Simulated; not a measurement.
# I(V) of Ir(100) / 5 layers LiF / Ir(100), part 2 of 2

How much leaks through the barrier in Ir(100) / 5 layers LiF / Ir(100)?

unnamed code; plane-wave DFT, PBE+D3(BJ), PAW files; relaxation of a short slab with its lowest layers held; PAW set soft_1 (the session's first sound run).

So far. Step 2 (Relaxation of a short slab): The largest force component on a free atom ends at 0.018 eV/Å, under the tolerance of 0.03, after 7 steps.

**3. Current against voltage**

Bulk layers are now laid under and over the relaxed middle, so that the leads repeat exactly. The density is solved on a 7×7 mesh with one point along the slab's normal, since vacuum closes the cell; the transmission takes a finer 20×20 mesh, because tunnelling weighs small parts of the zone. The current is taken at 300 K, and the energy step of 0.036 eV resolves that Fermi function; the density is filled with the wider smearing of 0.1 eV, which the coarser mesh needs. The outer part of each lead acts as a reservoir.

This step: plane-wave DFT, PBE, PAW files; density and current solved under bias between two reservoirs (Landauer), middle relaxed in a short slab, bulk layers laid on; PAW set soft_1.

System of this step: Ir(100) / 5 layers LiF / Ir(100). The cell holds 35 atoms: 25 Ir, 5 F and 5 Li. Its edges and angles: a = 2.715 Å, b = 2.715 Å, c = 71.711 Å, α = 90.0°, β = 90.0°, γ = 90.0°. It derives from LiF and Ir. Regions: left lead, 13 atoms (13 Ir); barrier, 10 atoms (5 F and 5 Li); right lead, 12 atoms (12 Ir). Vacuum lies along c.

input.yaml reads:

```yaml
crystal:
  lattice:
    - [2.7148657757, 0.0, 0.0]
    - [0.0, 2.7148657757, 0.0]
    - [0.0, 0.0, 71.7109103695]
  atoms:
    - { symbol: Ir, position: [0.0, 0.0, 0.0976141561] }
    - { symbol: Ir, position: [0.5, 0.5, 0.1243841412] }
    - { symbol: Ir, position: [0.0, 0.0, 0.1511541263] }
    - { symbol: Ir, position: [0.5, 0.5, 0.1779241113] }
    - { symbol: Ir, position: [0.0, 0.0, 0.2046940964] }
    - { symbol: Ir, position: [0.5, 0.5, 0.2314640815] }
    - { symbol: Ir, position: [0.0, 0.0, 0.2582340665] }
    - { symbol: Ir, position: [0.5, 0.5, 0.2850040516] }
    - { symbol: Ir, position: [0.0, 0.0, 0.3117740367] }
    - { symbol: Ir, position: [0.5, 0.5, 0.3385440218] }
    - { symbol: Ir, position: [0.0, 0.0, 0.3653140068] }
    - { symbol: Ir, position: [0.5, 0.5, 0.3923243626] }
    - { symbol: Ir, position: [0.0, 0.0, 0.4180887938] }
    - { symbol: F, position: [0.0, 0.0, 0.4561596609] }
    - { symbol: Li, position: [0.5, 0.5, 0.4555244411] }
    - { symbol: F, position: [0.5, 0.5, 0.484896568] }
    - { symbol: Li, position: [0.0, 0.0, 0.4848277569] }
    - { symbol: F, position: [0.0, 0.0, 0.5136808546] }
    - { symbol: Li, position: [0.5, 0.5, 0.5135287003] }
    - { symbol: F, position: [0.5, 0.5, 0.5424601514] }
    - { symbol: Li, position: [0.0, 0.0, 0.5421867317] }
    - { symbol: F, position: [0.0, 0.0, 0.5711244768] }
    - { symbol: Li, position: [0.5, 0.5, 0.5714741478] }
    - { symbol: Ir, position: [0.0, 0.0, 0.6089681823] }
    - { symbol: Ir, position: [0.5, 0.5, 0.6346859932] }
    - { symbol: Ir, position: [0.0, 0.0, 0.6614559782] }
    - { symbol: Ir, position: [0.5, 0.5, 0.6882259633] }
    - { symbol: Ir, position: [0.0, 0.0, 0.7149959484] }
    - { symbol: Ir, position: [0.5, 0.5, 0.7417659335] }
    - { symbol: Ir, position: [0.0, 0.0, 0.7685359185] }
    - { symbol: Ir, position: [0.5, 0.5, 0.7953059036] }
    - { symbol: Ir, position: [0.0, 0.0, 0.8220758887] }
    - { symbol: Ir, position: [0.5, 0.5, 0.8488458737] }
    - { symbol: Ir, position: [0.0, 0.0, 0.8756158588] }
    - { symbol: Ir, position: [0.5, 0.5, 0.9023858439] }
kpoints:
  mp_grid: { grid: [7, 7, 1] }
hamiltonian:
  xc: pbe
  pseudopotentials: { kind: paw, paw: { folder: soft_1 } }
scf:
  occupations: { method: fermi_dirac, width: 0.1 }
  max_iter: 80
output:
  current_voltage:
    leads: [[4, 6], [29, 31]]
    bias: [0.25, 0.5, 1.0]
    kmesh: [20, 20]
    de: 0.036
    electrode_ends: [12, 23]
  write_potential: true
  write_density: true
  volumetric_format: npy
  elf: true
```

Launch:

```console
dft run input.yaml --threads 4 --pin off --max-ram 15360MiB --backend cpu --events-out ev --progress --plain --runs-dir out
```

Numbers of over 12 decimals in the logs are rounded to 6 here.

The program printed:

```text
[...]
Crystal: 35 atoms, lattice volume = 528.545 Å³
Basis set: ecut = 420 eV, 10515 PW (Γ)
Bands: 285, of which v1, the nominal top of the filled ones, is band 238 counted from 1 (237 counted from 0)
Symmetry: 8 space group operations
[...]
k-points: 10 of 49
[...]
SCF iter   1: F=—  HF=-303502.981891 eV  |F-HF|=—  |Δ(HF+E_count)|=         —  Δρ=6.29e-2  dr2=1.11e2  ethr=3.10e-3  ⟨swp⟩=6.8  Hψ=10945  notcnv=0  defer=49
[...]
SCF iter  11: F=-303496.766435 eV  HF=-303496.766435 eV  |F-HF|=1.65e-8  |Δ(HF+E_count)|=   4.64e-8  Δρ=2.87e-6  dr2=5.84e-8  ethr=2.11e-11  ⟨swp⟩=13.5  Hψ=13923  notcnv=0
SCF 1 converged in 11 iterations: F = -303496.766435 eV  dr2 = 5.84e-8
[...]
bias +0 V, iteration  1: dr2 1.24e-1 eV, mean Fermi level 16.9668 eV
bias +0 V, iteration  2: dr2 4.51e-3 eV, mean Fermi level 16.9702 eV
bias +0 V, iteration  3: dr2 5.44e-4 eV, mean Fermi level 16.9680 eV
bias +0 V, iteration  4: dr2 3.02e-5 eV, mean Fermi level 16.9684 eV
bias +0 V, iteration  5: dr2 2.93e-6 eV, mean Fermi level 16.9686 eV
bias +0 V, iteration  6: dr2 2.24e-7 eV, mean Fermi level 16.9687 eV
bias +0 V, iteration  7: dr2 1.54e-8 eV, mean Fermi level 16.9687 eV
bias +0.25 V, iteration  1: dr2 2.02e2 eV, mean Fermi level 16.9645 eV
bias +0.25 V, iteration  2: dr2 4.02e1 eV, mean Fermi level 16.9670 eV
bias +0.25 V, iteration  3: dr2 5.68e-1 eV, mean Fermi level 16.9653 eV
bias +0.25 V, iteration  4: dr2 5.59e-3 eV, mean Fermi level 16.9654 eV
bias +0.25 V, iteration  5: dr2 1.03e-4 eV, mean Fermi level 16.9654 eV
bias +0.25 V, iteration  6: dr2 1.91e-5 eV, mean Fermi level 16.9654 eV
bias +0.25 V, iteration  7: dr2 1.80e-6 eV, mean Fermi level 16.9654 eV
bias +0.25 V, iteration  8: dr2 1.85e-7 eV, mean Fermi level 16.9654 eV
bias +0.25 V, iteration  9: dr2 2.96e-8 eV, mean Fermi level 16.9654 eV
bias +0.5 V, iteration  1: dr2 6.70e-5 eV, mean Fermi level 16.9626 eV
bias +0.5 V, iteration  2: dr2 1.98e-5 eV, mean Fermi level 16.9623 eV
bias +0.5 V, iteration  3: dr2 1.12e-5 eV, mean Fermi level 16.9622 eV
bias +0.5 V, iteration  4: dr2 1.16e-6 eV, mean Fermi level 16.9623 eV
bias +0.5 V, iteration  5: dr2 4.08e-8 eV, mean Fermi level 16.9623 eV
bias +1 V, iteration  1: dr2 1.15e-4 eV, mean Fermi level 16.9566 eV
bias +1 V, iteration  2: dr2 1.27e-4 eV, mean Fermi level 16.9554 eV
bias +1 V, iteration  3: dr2 6.09e-5 eV, mean Fermi level 16.9552 eV
bias +1 V, iteration  4: dr2 1.25e-6 eV, mean Fermi level 16.9549 eV
bias +1 V, iteration  5: dr2 7.77e-7 eV, mean Fermi level 16.9549 eV
bias +1 V, iteration  6: dr2 1.29e-7 eV, mean Fermi level 16.9549 eV
bias +1 V, iteration  7: dr2 4.30e-8 eV, mean Fermi level 16.9549 eV
transmission: 390 of 3894 steps passed
transmission: 781 of 3894 steps passed
[...]
transmission: 3894 of 3894 steps passed
[...]
SCF converged after 11 iterations
Free energy (F): -303496.766435 eV
[...]
Internal energy: -303496.045400 eV  (E = F + TS)
E sigma→0 (E₀):  -303496.405917 eV
Entropy (-TS):   -0.721035 eV (-20.601 meV/atom)
Fermi energy:    16.968761 eV
[...]
--- Band table (eV; the first three rows and the last of 10) ---
  k-point 0: bands = [... 234 lower, 16.3791, 16.4550, 16.4735, 16.5944, 16.5944, 16.6216, 16.6610, 16.7493, ... 43 higher]
  k-point 1: bands = [... 234 lower, 16.0043, 16.0991, 16.1057, 16.1770, 16.2456, 16.3320, 16.3996, 16.4564, ... 43 higher]
  k-point 2: bands = [... 234 lower, 16.3519, 16.4036, 16.4146, 16.4756, 16.5335, 16.5344, 16.5523, 16.5831, ... 43 higher]
  k-point 9: bands = [... 234 lower, 17.9671, 17.9681, 17.9702, 17.9789, 17.9798, 17.9919, 18.0058, 18.0227, ... 43 higher]
--- Current–voltage curve ---
  leads      : [4, 6] from 7.00 to 26.20 and [29, 31] from 45.51 to 64.71 Å, reservoirs outside 19.22 and 52.49
  electrodes : end at 29.98 and 43.67 Å
  density    : 329 bands, filled at a thermal energy of 1.000e-1 eV; current at 300 K
  bias (V)   current (A)   every other point   every other energy   edges, levels   drop (V)   electrons moved   misfit (meV)   iterations
        +0      0.0000e0            0.0000e0             0.0000e0        0.0000e0     +0.000            0.00e0           28.9   7
     +0.25    8.5928e-12          1.0578e-11           8.5741e-12      9.8126e-10     +0.249           8.27e-4           28.7   9
      +0.5    1.5461e-11          1.5961e-11           1.5450e-11      2.5335e-11     +0.497           1.66e-3           29.0   5
        +1    2.2783e-11          2.2026e-11           2.2799e-11      9.7518e-10     +0.995           3.34e-3           29.4   7
  At 0 V the conductance is 8.6831e-11 S, 1.1781e9 S/m².
```

The job ended after 27 min (4 threads of Arm Neoverse V1, shared host; peak memory 4.5 GiB).

Reading the cycles: dr2 is the Hartree energy of the density residual (eV), the measure of convergence; HF is the Harris–Foulkes estimate of the energy, which meets the free energy F at convergence.

This run has no spin polarisation although its electron count is odd.

This step gave:

```yaml
free_energy: -303496.7664 eV
energy_at_zero_smearing: -303496.4059 eV
fermi_energy: 16.97 eV
conductance_at_0_v: 1.18e9 S/m²
conductance_at_0_v_per_cell: 1.12e-6 G₀
current_at_0p25_v: 8.59e-12 A
voltage_drop_at_0p25_v: 0.2487 V
current_at_0p5_v: 1.55e-11 A
voltage_drop_at_0p5_v: 0.4974 V
current_at_1_v: 2.28e-11 A
voltage_drop_at_1_v: 0.9950 V
cell_area: 7.370 Å²
i_v_at_the_lowest_positive_bias_per_cell: 4.44e-7 G₀
```

Cell area 7.370 Å². The current through one cell, I by bias:

```tsv
bias (V)	current through one cell, I (pA)
0.000	0
0.250	8.59
0.500	15.5
1.000	22.8
```

Curves for up to five of the biases; the window between the two Fermi levels is ±V/2. The transmission per spin, zone mean by energy, zero at the mean Fermi level; read off at these points:

```tsv
energy (eV)	0 V	0.25 V	0.5 V	1 V
-0.792	-	-	-	2.8e-7
-0.720	-	-	-	3.1e-7
-0.648	-	-	-	3.4e-7
-0.612	-	-	-	2.8e-7
-0.540	-	-	5.5e-7	2.7e-7
-0.468	-	-	5.4e-7	2.3e-7
-0.396	-	7.1e-7	6.2e-7	2.6e-7
-0.360	-	6.8e-7	5.9e-7	2.7e-7
-0.288	4.8e-7	5.3e-7	5.2e-7	3.0e-7
-0.216	5.3e-7	4.1e-7	4.2e-7	2.4e-7
-0.144	5.8e-7	3.6e-7	3.6e-7	3.5e-7
-0.108	4.8e-7	3.6e-7	3.5e-7	3.6e-7
-0.036	5.8e-7	3.9e-7	3.8e-7	3.8e-7
0.000	5.3e-7	4.0e-7	3.6e-7	4.7e-7
0.036	4.8e-7	4.4e-7	3.4e-7	3.4e-7
0.108	5.9e-7	4.9e-7	4.0e-7	3.9e-7
0.144	6.0e-7	4.6e-7	5.5e-7	3.0e-7
0.180	7.5e-7	1.3e-6	3.6e-7	2.7e-7
0.216	7.5e-7	4.5e-7	3.5e-7	2.3e-7
0.288	5.5e-7	4.5e-7	3.5e-7	2.3e-7
0.360	-	5.4e-7	5.8e-7	2.3e-7
0.396	-	4.6e-7	4.1e-7	1.9e-7
0.468	-	-	3.8e-7	1.6e-7
0.540	-	-	3.2e-7	1.4e-7
0.612	-	-	-	1.5e-7
0.648	-	-	-	1.5e-7
0.720	-	-	-	1.4e-7
0.792	-	-	-	1.3e-7
```

The open channels of the leads at 0 V, zone mean by energy, zero at the Fermi level:

```tsv
energy (eV)	channels left	channels right
-0.288	1.91	1.91
-0.252	1.93	1.93
-0.216	1.93	1.91
-0.180	1.9	1.91
-0.144	1.83	1.81
-0.108	1.82	1.82
-0.072	1.82	1.82
-0.036	1.82	1.82
0.000	1.84	1.84
0.036	1.86	1.86
0.072	1.92	1.92
0.108	1.96	1.94
0.144	1.92	1.92
0.180	1.94	1.96
0.216	2.06	2.06
0.252	2.16	2.14
0.288	2.19	2.23
```

Hartree potential energy less that at 0 V, planar mean against z:

```tsv
z (Å)	0.25 V (eV)	0.5 V (eV)	1 V (eV)
0	-0.00438	-0.0100	-0.0131
2	0.0428	0.0845	0.173
4	0.0894	0.178	0.358
6	0.122	0.244	0.487
8	0.122	0.243	0.486
10	0.122	0.244	0.486
12	0.122	0.244	0.486
14	0.122	0.244	0.486
16	0.121	0.243	0.485
18	0.121	0.243	0.485
20	0.122	0.244	0.486
22	0.122	0.244	0.486
24	0.122	0.244	0.486
26	0.122	0.244	0.486
28	0.122	0.244	0.488
30	0.122	0.244	0.487
32	0.104	0.207	0.414
34	0.0627	0.125	0.249
36	0.0151	0.0303	0.0589
38	-0.0327	-0.0654	-0.132
40	-0.0799	-0.160	-0.321
42	-0.117	-0.234	-0.469
44	-0.128	-0.256	-0.513
46	-0.129	-0.257	-0.515
48	-0.128	-0.256	-0.514
50	-0.128	-0.256	-0.512
52	-0.127	-0.254	-0.509
54	-0.127	-0.254	-0.509
56	-0.128	-0.255	-0.510
58	-0.128	-0.256	-0.513
60	-0.128	-0.256	-0.514
62	-0.128	-0.256	-0.514
64	-0.128	-0.255	-0.513
66	-0.128	-0.255	-0.508
68	-0.0918	-0.185	-0.359
70	-0.0448	-0.0910	-0.173
```

ELF in the ca plane at fractional y = 0.000, with atoms of Ir and F and Li within 0.2 Å of it. It is the smooth field of the valence electrons, not physical close to the nuclei.

Ten even steps from '0' (0.16 × 1e-1) to '9' (9.61 × 1e-1), each cell a mean:
```
32112245555221123555541167677206820587784048
22222234543222223455431047875100100378862001
23333322332333322233321014541000000135420000
33333333333333332233432000000000000000000000
23333322322333332223331002220000000012210000
22222223442222222344421036764000000257751000
32212245554221223555531158786203500577874025
42111255455321124544641167577218930686685069
```
Columns run along c (16.0 Å, from fractional 0.33 to 0.55 of the cell), rows up along a (2.7 Å). Atoms in or near the plane, at fractional coordinates: Ir at (0.37, 0.00), Ir at (0.42, 0.00), F at (0.46, 0.00), Li at (0.48, 0.00), F at (0.51, 0.00), Li at (0.54, 0.00).

Electrostatic potential energy in the ca plane at fractional y = 0.000, with atoms of Ir and F and Li within 0.2 Å of it. With pseudopotentials it is smooth inside the atoms' cores, unlike the true potential.

Ten even steps from '0' (-53 eV) to '9' (20 eV), each cell a mean:
```
99510037999972001699953489865699743699656898
99742268999985224899986799987899977999878999
99976789999998768999999999999999999999999999
99999999999999999999999999999999999999999999
99988899999999888999999999999999999999999999
99854479999997446899998999998999988999989999
99620048999984002799964589976799855799767899
98500027999972000599943379854689633699645898
```
Columns run along c (16.0 Å, from fractional 0.34 to 0.57 of the cell; values clipped at the 3rd and 97th percentile), rows up along a (2.7 Å). Atoms in or near the plane, at fractional coordinates: Ir at (0.37, 0.00), Ir at (0.42, 0.00), F at (0.46, 0.00), Li at (0.48, 0.00), F at (0.51, 0.00), Li at (0.54, 0.00).

Valence density in the ca plane at fractional y = 0.000, with atoms of Ir and F and Li within 0.2 Å of it. It is the smooth field of the valence electrons, not physical close to the nuclei.

Ten even steps from '0' (0 e/Å³) to '9' (13 e/Å³), each cell a mean:
```
00146620000003664100027410013100156100031000
00013210000001331000001100000000011000000000
00000000000000000000000000000000000000000000
00000000000000000000000000000000000000000000
00000000000000000000000000000000000000000000
00012100000000121000000000000000000000000000
00135420000002453000014200001000033100010000
00157630000003675100039610036100288200163000
```
Columns run along c (16.0 Å, from fractional 0.34 to 0.57 of the cell), rows up along a (2.7 Å). Atoms in or near the plane, at fractional coordinates: Ir at (0.37, 0.00), Ir at (0.42, 0.00), F at (0.46, 0.00), Li at (0.48, 0.00), F at (0.51, 0.00), Li at (0.54, 0.00).

The biased cycles converged, and the potential of a lead differs from one period to the next by at most 29 meV, within some hundredths of an eV as wanted.

By hand: at 1 V the transmission averages 2.9e-7 per spin between −V/2 and V/2, so I ≈ G0 T V = 7.748×10⁻⁵ S × 2.9e-7 × 1 V = 2.2e-11 A, against 2.3e-11 A from the program's sum.

**4. Slope of the curve**

This step: plane-wave DFT, PBE, PAW files; density and current solved under bias between two reservoirs (Landauer), differences of the sweep; PAW set soft_1.

Table of dI/dV by differences by bias:

```tsv
bias (V)	dI/dV by differences (G0 a cell)
0.125	4.4e-7
0.375	3.5e-7
0.750	1.9e-7
```

**5. Summary of results**

| Property | Result |
| --- | --- |
| conductance at 0 V | 1.2e9 S/m² |
| current density at 0.25 V | 1.17e8 A/m² |
| current density at 0.5 V | 2.10e8 A/m² |
| current density at 1 V | 3.09e8 A/m² |
| voltage drop at 1 V | 0.995 V |

The junction passes 3.1e8 A/m² at 1 V and has a conductance of 1.2e9 S/m² at 0 V. With 1.1e-6 G0 per surface cell the junction is in the tunnelling regime. 99.5 % of the bias falls between the cuts in the two leads at 1 V, the rest at the reservoirs. I/V changes by a factor of 0.66 from 0.25 to 1 V: the curve is sublinear. The conductance at 0 V is 2.5 times I/V at 0.25 V: the program adds narrow levels between its energy steps, which lift the value at 0 V over the thermal mean of the listed points, 5.3e-7, and weigh less under bias. The program's estimate of what unresolved edges and levels may hide is 114 times the current at worst; it passes a fifth at 0.25, 0.5 and 1 V, so those currents, and ratios taken from them, are uncertain by as much. On every other k-point the current differs by up to 23 % (at 0.25 V), so the mesh isn't converged. A semilocal functional makes the barrier's gap too small, which is expected to leave the current too high. Spin-orbit coupling is left out, which matters for Ir. The LiF is strained by -4.6 % in plane.

[Logs are printed without paths, hosts, clocks, repeated set-up lines and the standing remarks that a program may print on its own settings, such as how far it seeks lower states.]

[Hosts, paths, dates, database ids (printed as entryN), source tags and the programs' standing remarks are cut or masked in the printed files.]
